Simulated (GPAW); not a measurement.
## 1T-FeClBr monolayer: simulated STM images

What would a tunnelling microscope show on 1T-FeClBr monolayer?

Program: GPAW 26.7.0. Level of theory: GPAW, PAW setups; layer in a repeated cell with vacuum, relaxation of atoms and in-plane cell, in the first sound run; inputs show where later runs differ. Results are calculated unless marked as measured.

### 1. Starting point

The cell holds 3 atoms: 1 Br, 1 Fe and 1 Cl. Cell: a = 3.472 Å, b = 3.472 Å, c = 20.566 Å, α = 90.0°, β = 90.0°, γ = 120.0°. Vacuum lies along c.

### 2. Relaxation

The atoms are relaxed first, since the surface dipole, and with it the work function, follows the positions of the outer layers.

Input file run.py:

```python
import json
import numpy as np
from ase import Atoms
from ase.filters import FrechetCellFilter
from ase.optimize import BFGS
from gpaw import GPAW, PW

slab = Atoms(
    ['Br', 'Fe', 'Cl'],
    positions=[
        [1.73597, 1.00226, 9.00000],
        [0.00000, 0.00000, 10.45002],
        [-0.00000, 2.00452, 11.56552]],
    cell=[[3.47193, 0.0, 0.0], [-1.73597, 3.00678, 0.0], [0.0, 0.0, 20.5655]],
    pbc=[True, True, True],
    magmoms=[0.0, 4.0, 0.0])

slab.calc = GPAW(mode=PW(600), xc='PBE', kpts={'size': (9, 9, 1), 'gamma': True},
                 occupations={'name': 'fermi-dirac', 'width': 0.05}, nbands='160%',
                 convergence={'density': 1e-05}, maxiter=200,
                 symmetry={'tolerance': 1e-3}, txt='slab.txt')
result = {}
# The in-plane cell is free; stress needs a cell that repeats along all three vectors
path = []
opt = BFGS(FrechetCellFilter(slab, mask=[1, 1, 0, 0, 0, 1]), maxstep=0.2)
opt.attach(lambda: path.append((slab.get_potential_energy(), slab.positions.tolist(), slab.get_forces().tolist())))
result['relaxed'] = bool(opt.run(fmax=0.02, steps=45))
result['path'] = path
result['cell'] = slab.cell.tolist()
print('in-plane lattice', slab.cell.cellpar().round(4)[[0, 1, 5]])
energy = slab.get_potential_energy()
fermi = slab.calc.get_fermi_level()
v = slab.calc.get_electrostatic_potential().mean((0, 1)) - fermi
n = slab.calc.get_pseudo_density().mean((0, 1))
L = slab.cell[2, 2]
z = np.arange(len(v)) * L / len(v)
low, high = slab.positions[:, 2].min(), slab.positions[:, 2].max()
below, above = np.interp([low - 6.8, high + 6.8], z, v)
slopes = [np.interp(x, z, np.gradient(v, z)) for x in (low - 6.8, high + 6.8)]
eps = np.array([[slab.calc.get_eigenvalues(k, s) for k in range(len(slab.calc.get_ibz_k_points()))]
                for s in range(slab.calc.get_number_of_spins())]) - fermi
top, bottom = eps[eps < 0].max(), eps[eps > 0].min()
dipole = slab.get_dipole_moment()[2]
print(f'energy {energy:.4f} eV, Fermi level {fermi:.4f} eV, dipole {dipole:.5f} e A')
print(f'potential 6.8 A off the faces, from the Fermi level: lower {below:.4f} eV, upper {above:.4f} eV')
print(f'slope of the potential there: lower {slopes[0]:.5f}, upper {slopes[1]:.5f} eV/A')
print(f'nearest levels on the mesh: {top:.4f} and {bottom:.4f} eV')
print('magnetic moment', round(slab.get_magnetic_moment(), 3))
result.update(energy=energy, fermi=fermi, dipole=dipole, below=below, above=above, slopes=slopes, edges=[top, bottom],
              z=z.tolist(), v=v.tolist(), n=n.tolist(), positions=slab.positions.tolist(),
              forces=slab.get_forces(apply_constraint=False).tolist(), moments=slab.get_magnetic_moments().tolist())
json.dump(result, open('result.json', 'w'))
```

Started as:

```sh
$ OMP_NUM_THREADS=1 OPENBLAS_NUM_THREADS=1 python run.py
```

What it wrote:

```text
Step          Energy          fmax
BFGS:    0      -13.566777        2.506286
BFGS:    1      -13.793410        1.901688
BFGS:    2      -14.141065        0.402496
BFGS:    3      -14.161197        0.088774
BFGS:    4      -14.162402        0.015318
in-plane lattice [  3.6384   3.6384 120.0001]
energy -14.1525 eV, Fermi level -2.5195 eV, dipole -0.01907 e A
potential 6.8 A off the faces, from the Fermi level: lower 5.2439 eV, upper 5.3031 eV
slope of the potential there: lower -0.01450, upper -0.01456 eV/A
nearest levels on the mesh: -0.0927 and 0.0245 eV
magnetic moment 4.0
```

It took 4.2 min on 1 thread of INTEL XEON PLATINUM 8581C at 2.10GHz (Emerald Rapids), shared host; peak memory 0.46 GiB.

This step gave:

```yaml
dipole_along_the_normal: -0.01907 e·Å
levels_nearest_the_fermi_level_on_the_mesh: -0.09273, 0.02450 eV from the Fermi level
site_moments: 0.1556, 3.415, 0.09068 μB
sum_of_the_site_moments: 3.661 μB
```

Table of electrostatic potential energy of an electron (without an applied field's), less the Fermi level, planar mean by z:

z (Å), electrostatic potential energy of an electron (without an applied field's), less the Fermi level, planar mean (eV) and a bar from the least value:
```
        0        5.3 ##############################
        1        5.3 ##############################
        2        5.2 ##############################
        3        5.2 ##############################
        4        5.2 ##############################
        5        5.2 ##############################
        6        5.2 ##############################
        7        5.0 #############################
        8        2.0 ########################
        9      -12.8 
       10       -5.7 ############
       11       -4.4 ##############
       12       -8.7 #######
       13        4.8 #############################
       14        5.3 ##############################
       15        5.4 ##############################
       16        5.3 ##############################
       17        5.3 ##############################
       18        5.3 ##############################
       19        5.3 ##############################
       20        5.3 ##############################
```

The pseudo valence density, planar mean oscillates, so the rows of the table below give means over windows of 0.5 Å about each position, cut where the curve ends. Its maxima inside the range that stand out by 2 % of the span (Å: e/Å³): 9.25: 0.394, 10.45: 0.733, 11.48: 0.461. Its minima: 9.77: 0.319, 10.97: 0.383.

Pseudo valence density, planar mean against z; means over each step:

z (Å), pseudo valence density, planar mean (e/Å³) and a bar:
```
      5.5      0.000 
      6.0      0.000 
      6.5      0.002 
      7.0      0.009 
      7.5      0.042 ##
      8.0      0.171 ########
      8.5      0.331 ################
      9.0      0.361 #################
      9.5      0.357 #################
     10.0      0.433 ####################
     10.5      0.636 ##############################
     11.0      0.419 ####################
     11.5      0.437 #####################
     12.0      0.388 ##################
     12.5      0.198 #########
     13.0      0.045 ##
     13.5      0.008 
     14.0      0.001 
     14.5      0.000 
     15.0      0.000
```

Site moment by atom:

```tsv
atom	site moment (μB)
Br1	0.16
Fe2	3.42
Cl3	0.09
```

The relaxation lowered the energy of the cell by 0.593 eV (energies extrapolated to zero smearing; the optimiser's log prints free energies). The largest force left on a free atom is 0.015 eV/Å.

### 3. The slab's potential

The work function is the vacuum plateau of the electrostatic potential less the Fermi level; a dipole layer lets the two faces have plateaus of their own.

This step: GPAW, PAW setups; slab in vacuum (GPAW 26.7.0).

The cell differs from the one that the last finished run ended in (c 20.566 → 20.892 Å).

Input file run.py:

```python
import json
import numpy as np
from ase import Atoms
from ase.dft.stm import STM
from gpaw import GPAW, PW

slab = Atoms(
    ['Br', 'Fe', 'Cl'],
    positions=[
        [1.81918, 1.05030, 9.00000],
        [-0.00000, 0.00000, 10.55304],
        [0.00000, 2.10061, 11.89151]],
    cell=[[3.63835, 0.0, 0.0], [-1.81918, 3.15091, 0.0], [0.0, 0.0, 20.8915]],
    pbc=[True, True, False],
    magmoms=[0.0, 4.0, 0.0])

slab.calc = GPAW(mode=PW(400), xc='PBE', kpts={'size': (9, 9, 1), 'gamma': True},
                 occupations={'name': 'fermi-dirac', 'width': 0.05}, nbands='160%',
                 convergence={'density': 1e-05}, maxiter=200,
                 poissonsolver={'dipolelayer': 'xy'},
                 symmetry={'tolerance': 1e-3}, txt='slab.txt')
result = {}
energy = slab.get_potential_energy()
fermi = slab.calc.get_fermi_level()
v = slab.calc.get_electrostatic_potential().mean((0, 1)) - fermi
n = slab.calc.get_pseudo_density().mean((0, 1))
L = slab.cell[2, 2]
z = np.arange(len(v)) * L / len(v)
low, high = slab.positions[:, 2].min(), slab.positions[:, 2].max()
below, above = np.interp([low - 6.8, high + 6.8], z, v)
slopes = [np.interp(x, z, np.gradient(v, z)) for x in (low - 6.8, high + 6.8)]
eps = np.array([[slab.calc.get_eigenvalues(k, s) for k in range(len(slab.calc.get_ibz_k_points()))]
                for s in range(slab.calc.get_number_of_spins())]) - fermi
top, bottom = eps[eps < 0].max(), eps[eps > 0].min()
dipole = slab.get_dipole_moment()[2]
print(f'energy {energy:.4f} eV, Fermi level {fermi:.4f} eV, dipole {dipole:.5f} e A')
print(f'potential 6.8 A off the faces, from the Fermi level: lower {below:.4f} eV, upper {above:.4f} eV')
print(f'slope of the potential there: lower {slopes[0]:.5f}, upper {slopes[1]:.5f} eV/A')
print(f'nearest levels on the mesh: {top:.4f} and {bottom:.4f} eV')
print('magnetic moment', round(slab.get_magnetic_moment(), 3))
result.update(energy=energy, fermi=fermi, dipole=dipole, below=below, above=above, slopes=slopes, edges=[top, bottom],
              z=z.tolist(), v=v.tolist(), n=n.tolist(), positions=slab.positions.tolist(),
              forces=slab.get_forces(apply_constraint=False).tolist(), moments=slab.get_magnetic_moments().tolist())

# Images need the states of the whole zone, up to time reversal
slab.calc = slab.calc.fixed_density(symmetry={'point_group': False}, txt='states.txt', nbands='250%',
                                    convergence={'bands': 'CBM+1.8'})
stm = STM(slab)
result['stm'] = []
for bias in [-2.0, -1.0, 1.5]:
    height = high + 3.5
    current = stm.get_averaged_current(bias, height)
    x, y, h = stm.scan(bias, current)
    i, f = divmod(height / L * stm.ldos.shape[2], 1)
    I = abs((1 - f) * stm.ldos[:, :, int(i)] + f * stm.ldos[:, :, int(i) + 1])
    print(f'bias {bias} V: mean current at 3.5 A {current:.4e}, corrugation {np.ptp(h):.4f} A')
    result['stm'].append(dict(bias=bias, current=current, h=(h - high).tolist(), I=I.tolist()))
json.dump(result, open('result.json', 'w'))
```

What it wrote:

```text
energy -14.0048 eV, Fermi level -2.5610 eV, dipole -0.01510 e A
potential 6.8 A off the faces, from the Fermi level: lower 5.1552 eV, upper 5.3906 eV
slope of the potential there: lower 0.00000, upper -0.00002 eV/A
nearest levels on the mesh: -0.0918 and 0.0241 eV
magnetic moment 4.0
bias -2.0 V: mean current at 3.5 A 4.4295e-06, corrugation 0.2622 A
bias -1.0 V: mean current at 3.5 A 5.0758e-07, corrugation 0.4304 A
bias 1.5 V: mean current at 3.5 A 1.0415e-05, corrugation 0.1612 A
```

It took 2.1 min on 1 thread; peak memory 0.51 GiB.

Numbers from this step:

```
dipole along the normal                    : -0.01510 e·Å
levels nearest the Fermi level on the mesh : -0.09183, 0.02413 eV from the Fermi level
upper work function                        : 5.391 eV
lower work function                        : 5.155 eV
site moments                               : 0.1550, 3.413, 0.08949 μB
corrugation -2                             : 0.2622 Å
corrugation -1                             : 0.4304 Å
corrugation 1.5                            : 0.1612 Å
sum of the site moments                    : 3.658 μB
```

Table of electrostatic potential energy of an electron (without an applied field's), less the Fermi level, planar mean by z:

```tsv
z (Å)	electrostatic potential energy of an electron (without an applied field's), less the Fermi level, planar mean (eV)
0	5.27
1	5.16
2	5.16
3	5.16
4	5.16
5	5.16
6	5.15
7	5.07
8	3.15
9	-13.6
10	-3.94
11	-5.61
12	-12.4
13	4.44
14	5.36
15	5.39
16	5.39
17	5.39
18	5.39
19	5.39
20	5.39
```

The pseudo valence density, planar mean oscillates, so the rows of the table below give means over windows of 0.5 Å about each position, cut where the curve ends. Its maxima inside the range that stand out by 2 % of the span (Å: e/Å³): 8.74: 0.351, 9.38: 0.394, 10.66: 0.700, 11.51: 0.460, 12.15: 0.412. Its minima: 8.95: 0.335, 9.81: 0.326, 11.09: 0.384, 11.94: 0.396.

The pseudo valence density, planar mean by z; means over each step:

```tsv
z (Å)	pseudo valence density, planar mean (e/Å³)
5.5	4.5e-5
6.0	2.3e-4
6.5	0.00112
7.0	0.00523
7.5	0.0284
8.0	0.123
8.5	0.299
9.0	0.352
9.5	0.370
10.0	0.369
10.5	0.631
11.0	0.463
11.5	0.437
12.0	0.404
12.5	0.267
13.0	0.0727
13.5	0.0132
14.0	0.00252
14.5	4.6e-4
15.0	8.7e-5
15.5	1.8e-5
```

Tip height over the top atom over a1 and a2. Sample bias -2 V, constant current at the mean current 3.5 Å over the top atom.

Ten even steps from '_' (3.38 Å) to '@' (3.64 Å):
```
__..::--==++**########**++==--::..__
..::--==++**##%%%%%%##**++==--::..__
::--==++**%%%%@@@@%%%%**++==--::....
--==++**%%@@@@@@@@@@%%**++==--......
==++**%%@@@@@@@@@@@@%%**++==::....::
++**##%%@@@@@@@@@@%%##**++--::..::--
++##%%@@@@@@@@@@@@%%##++==::....::==
**##%%@@@@@@@@@@%%##**==::......::==
**##%%%%@@@@%%%%##**==--..____..--==
**####%%%%%%####**==::..______..::==
++************++==--..________..--==
++++++++++++++==::..__________..::==
============--::..____________..::--
----------::::....__________....::::
::::::::............................
............::::::--::--::::::......
______....::--============--::....__
____..::--==++++******++++==--::..__
```
Columns: a1 from 0 to 0.944; rows upwards: a2 from 0 to 0.944.

Local density of states summed over the bias window over a1 and a2. Sample bias -2 V, constant height 3.5 Å over the top atom.

Ten even steps from '0' (3.01 × 1e-6 arbitrary) to '9' (7.15 × 1e-6 arbitrary):
```
001233455554332100
112334566654332110
123346788764332100
233467898764332111
334679999764331111
345789998754321012
456899998654311113
456889886543210123
456777765432100123
455666554321000123
444444443210000123
333333332100000123
333333211000000112
222221110000000111
111111011111111011
101011112222211110
000011233333321100
001123344444332110
```
Columns: a1 from 0 to 0.944; rows upwards: a2 from 0 to 0.944.

Tip height over the top atom over a1 and a2. Sample bias -1 V, constant current at the mean current 3.5 Å over the top atom.

Values in Å, 12 rows by 16 columns, each cell a mean:
```
3.35 3.40 3.43 3.48 3.52 3.54 3.55 3.54 3.54 3.55 3.54 3.51 3.46 3.42 3.39 3.35
3.40 3.44 3.51 3.56 3.59 3.60 3.61 3.60 3.60 3.60 3.58 3.54 3.47 3.42 3.40 3.39
3.44 3.51 3.58 3.60 3.63 3.65 3.66 3.65 3.63 3.60 3.57 3.51 3.44 3.43 3.44 3.42
3.46 3.54 3.60 3.63 3.65 3.66 3.66 3.65 3.62 3.58 3.52 3.46 3.46 3.49 3.48 3.44
3.49 3.54 3.59 3.64 3.65 3.66 3.65 3.61 3.56 3.51 3.47 3.47 3.50 3.51 3.48 3.46
3.51 3.54 3.59 3.63 3.63 3.63 3.60 3.54 3.52 3.51 3.48 3.48 3.49 3.48 3.47 3.50
3.50 3.54 3.59 3.60 3.60 3.58 3.52 3.50 3.50 3.45 3.42 3.43 3.43 3.43 3.46 3.50
3.46 3.53 3.57 3.57 3.55 3.50 3.46 3.47 3.46 3.42 3.41 3.41 3.42 3.44 3.47 3.46
3.44 3.47 3.49 3.47 3.45 3.45 3.48 3.50 3.48 3.43 3.41 3.43 3.48 3.50 3.48 3.44
3.41 3.42 3.42 3.41 3.44 3.49 3.51 3.50 3.47 3.43 3.43 3.47 3.50 3.51 3.48 3.43
3.37 3.37 3.39 3.41 3.44 3.47 3.47 3.48 3.49 3.49 3.48 3.46 3.47 3.46 3.42 3.39
3.27 3.34 3.39 3.41 3.43 3.45 3.46 3.50 3.52 3.50 3.47 3.45 3.43 3.41 3.39 3.35
```
Columns: a1 from 0 to 0.944; rows upwards: a2 from 0 to 0.944.

Local density of states summed over the bias window over a1 and a2. Sample bias -1 V, constant height 3.5 Å over the top atom.

Ten even steps from '0' (3.29 × 1e-7 arbitrary) to '9' (7.13 × 1e-7 arbitrary):
```
100234555555432001
002577777777752000
025799999999752000
137999999999731111
247999889997422332
357998789975324442
357998899753334433
457999997544344434
557999975554344345
457999754532232235
357997534421111244
347774333321012333
235532234431134432
122212444421244442
000013444322344431
000013433434334310
110012234554322100
110012334543321001
```
Columns: a1 from 0 to 0.944; rows upwards: a2 from 0 to 0.944.

Tip height over the top atom over a1 and a2. Sample bias 1.5 V, constant current at the mean current 3.5 Å over the top atom.

Ten even steps from '0' (3.41 Å) to '9' (3.57 Å):
```
013456677776654310
134567788877654311
245678999987654222
356789999987653222
567899999987654224
667999999976654345
778999999877654456
678999998766543456
678999987665433456
677888776644333446
767777676543333456
666666665433333456
555555554333333455
344434443333333444
233222344444444322
111222455545554222
001224566556654221
001235676667653210
```
Columns: a1 from 0 to 0.944; rows upwards: a2 from 0 to 0.944.

Local density of states summed over the bias window over a1 and a2. Sample bias 1.5 V, constant height 3.5 Å over the top atom.

Values in units of 1e-5 arbitrary, 12 rows by 16 columns, each cell a mean:
```
0.9 0.9 1.0 1.0 1.1 1.1 1.1 1.1 1.1 1.1 1.1 1.0 1.0 1.0 0.9 0.9
0.9 1.0 1.0 1.1 1.1 1.1 1.2 1.2 1.2 1.1 1.1 1.0 1.0 1.0 0.9 0.9
1.0 1.0 1.1 1.1 1.2 1.2 1.2 1.2 1.2 1.1 1.1 1.0 1.0 1.0 0.9 1.0
1.1 1.1 1.1 1.2 1.2 1.2 1.2 1.2 1.2 1.1 1.1 1.1 1.0 1.0 1.0 1.0
1.1 1.1 1.1 1.2 1.2 1.2 1.2 1.2 1.1 1.1 1.1 1.1 1.0 1.0 1.0 1.1
1.1 1.1 1.1 1.2 1.2 1.2 1.2 1.1 1.1 1.1 1.0 1.0 1.0 1.0 1.0 1.1
1.1 1.1 1.1 1.1 1.1 1.1 1.1 1.1 1.0 1.0 1.0 1.0 1.0 1.0 1.0 1.1
1.1 1.1 1.1 1.1 1.1 1.1 1.1 1.1 1.0 1.0 1.0 1.0 1.0 1.0 1.0 1.1
1.0 1.0 1.0 1.0 1.0 1.0 1.0 1.0 1.0 1.0 1.0 1.0 1.0 1.0 1.0 1.0
1.0 1.0 1.0 1.0 1.0 1.0 1.0 1.0 1.0 1.0 1.0 1.0 1.0 1.0 1.0 1.0
0.9 0.9 0.9 0.9 0.9 1.0 1.0 1.1 1.0 1.0 1.0 1.1 1.0 1.0 0.9 0.9
0.8 0.9 0.9 1.0 1.0 1.0 1.1 1.1 1.1 1.1 1.1 1.1 1.0 1.0 0.9 0.9
```
Columns: a1 from 0 to 0.944; rows upwards: a2 from 0 to 0.944.

The potential is flat to 2.3e-5 eV/Å where it is read, so the vacuum is wide enough.

### 4. What came out

| Property | Result |
| --- | --- |
| work function, upper and lower face | 5.391 and 5.155 eV |
| dipole along the normal | -0.0151 e Å |
| corrugation at -2 V | 0.262 Å |
| corrugation at -1 V | 0.430 Å as printed, 0.36 Å or less without short-wave noise |
| corrugation at 1.5 V | 0.161 Å |

What this shows: At -1 V GPAW's map carries short-wave noise, which can't be real at this height: without waves under 1.5 Å it spans 0.36 Å against 0.43 Å printed. The reading below uses the filtered value, which may still be too high. The corrugation at constant current is largest at -1 V, where the tip height varies by 0.36 Å over the cell. Negative sample bias images filled states, positive bias empty ones. The two faces differ by 0.24 eV, the step that the slab's dipole makes (e p/(ε0 A) gives 0.24 eV), so the dipole layer is needed. The images are of Tersoff-Hamann type: an s-wave tip, no tip-sample forces, heights closer than in a microscope. The starting lattice was a guess from atomic radii; the relaxation moved it by 5 %. The relaxation of atoms and cell ran in a fully periodic cell without the dipole layer, so the atoms of this polar layer felt a small spurious field. One magnetic start was tried; another order may lie lower. The layer's cell and atoms come from the relaxation; spin-orbit coupling and temperature are left out.

[Logs are printed without paths, hosts, clocks, repeated set-up lines and the standing remarks that a program may print on its own settings, such as how far it seeks lower states.]

[Hosts, paths, dates, database ids (printed as entryN), source tags and the programs' standing remarks are cut or masked in the printed files.]
